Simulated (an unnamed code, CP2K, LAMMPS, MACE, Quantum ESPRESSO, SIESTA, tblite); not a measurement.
**A faulty Quantum ESPRESSO run on ionic liquid MMIM+ BF4- at 450 K (105 atoms)**

Program: Quantum ESPRESSO 7.5, a calculation on a cell of 25 C, 10 N, 45 H, 5 B and 20 F, 11.0 Å³ an atom.

The input, pw.in:

```
&control
  calculation = 'scf'
  pseudo_dir = './pseudo'
  outdir = './tmp'
  disk_io = 'none'
  tprnfor = .true.
  tstress = .true.
/
&system
  ibrav = 0
  nat = 105
  ntyp = 5
  ecutwfc = 60
  ecutrho = 480
  nosym = .true.
  occupations = 'smearing'
  smearing = 'fd'
  degauss = 0.003675
  nbnd = 70
/
&electrons
  conv_thr = 5.3e-07
  electron_maxstep = 50
  mixing_beta = 0.4
  mixing_mode = 'plain'
  diagonalization = 'david'
/
ATOMIC_SPECIES
C 12.011 C.upf
N 14.007 N.upf
H 1.008 H.upf
B 10.810 B.upf
F 18.998 F.upf
CELL_PARAMETERS angstrom
10.49016 0.00000 0.00000
0.00000 10.49016 0.00000
0.00000 0.00000 10.49016
ATOMIC_POSITIONS crystal
C 0.09350 0.59686 0.13644
N 0.14417 0.64436 0.02209
C 0.08037 0.65629 0.91268
C 0.16414 0.73045 0.83766
N 0.26573 0.77008 0.91436
C 0.37493 0.84060 0.86980
C 0.26132 0.70234 0.02449
H 0.99736 0.56398 0.12489
H 0.16236 0.52752 0.17039
H 0.09364 0.68075 0.19688
[... 91 atom lines left out ...]
F 0.53791 0.04536 0.61236
F 0.73927 0.06386 0.68373
F 0.67717 0.89399 0.57149
F 0.60304 0.89848 0.77069
K_POINTS gamma
```

On the command line:

```
> OMP_NUM_THREADS=1 mpirun -np 4 pw.x -in pw.in > output.txt
```

The program printed:

```text
Program PWSCF
     gamma-point specific algorithms are used
 %%%%%%%%%%%%%%%%%%%%%%%%%%%%%%%%%%%%%%%%%%%%%%%%%%%%%%%%%%%%%%%%%%%%%%%%%%%%%%
     Error in routine setup (1):
     too few bands
 %%%%%%%%%%%%%%%%%%%%%%%%%%%%%%%%%%%%%%%%%%%%%%%%%%%%%%%%%%%%%%%%%%%%%%%%%%%%%%
```

Wall time 0.64 s (4 MPI ranks of Arm Neoverse V1, shared host); peak memory 0.65 GiB.

Banners, paths, timers and routine set-up lines are dropped from the logs unmarked, and long logs keep their key lines alone; longer cuts are marked.

**Question.** Which part of the input is at fault, and how is it mended?

Too few bands: bands 70. Mend: ask for at least half as many bands as electrons, and some more for the smearing.

The program stopped at the start.

[Also dropped from logs without a mark: logging warnings of Python, and SIESTA's first energy breakdown and zero terms.]

[Logs are printed without paths, hosts, clocks, repeated set-up lines and the standing remarks that a program may print on its own settings, such as how far it seeks lower states.]

[Hosts, paths, dates, database ids (printed as entryN), source tags and the programs' standing remarks are cut or masked in the printed files.]
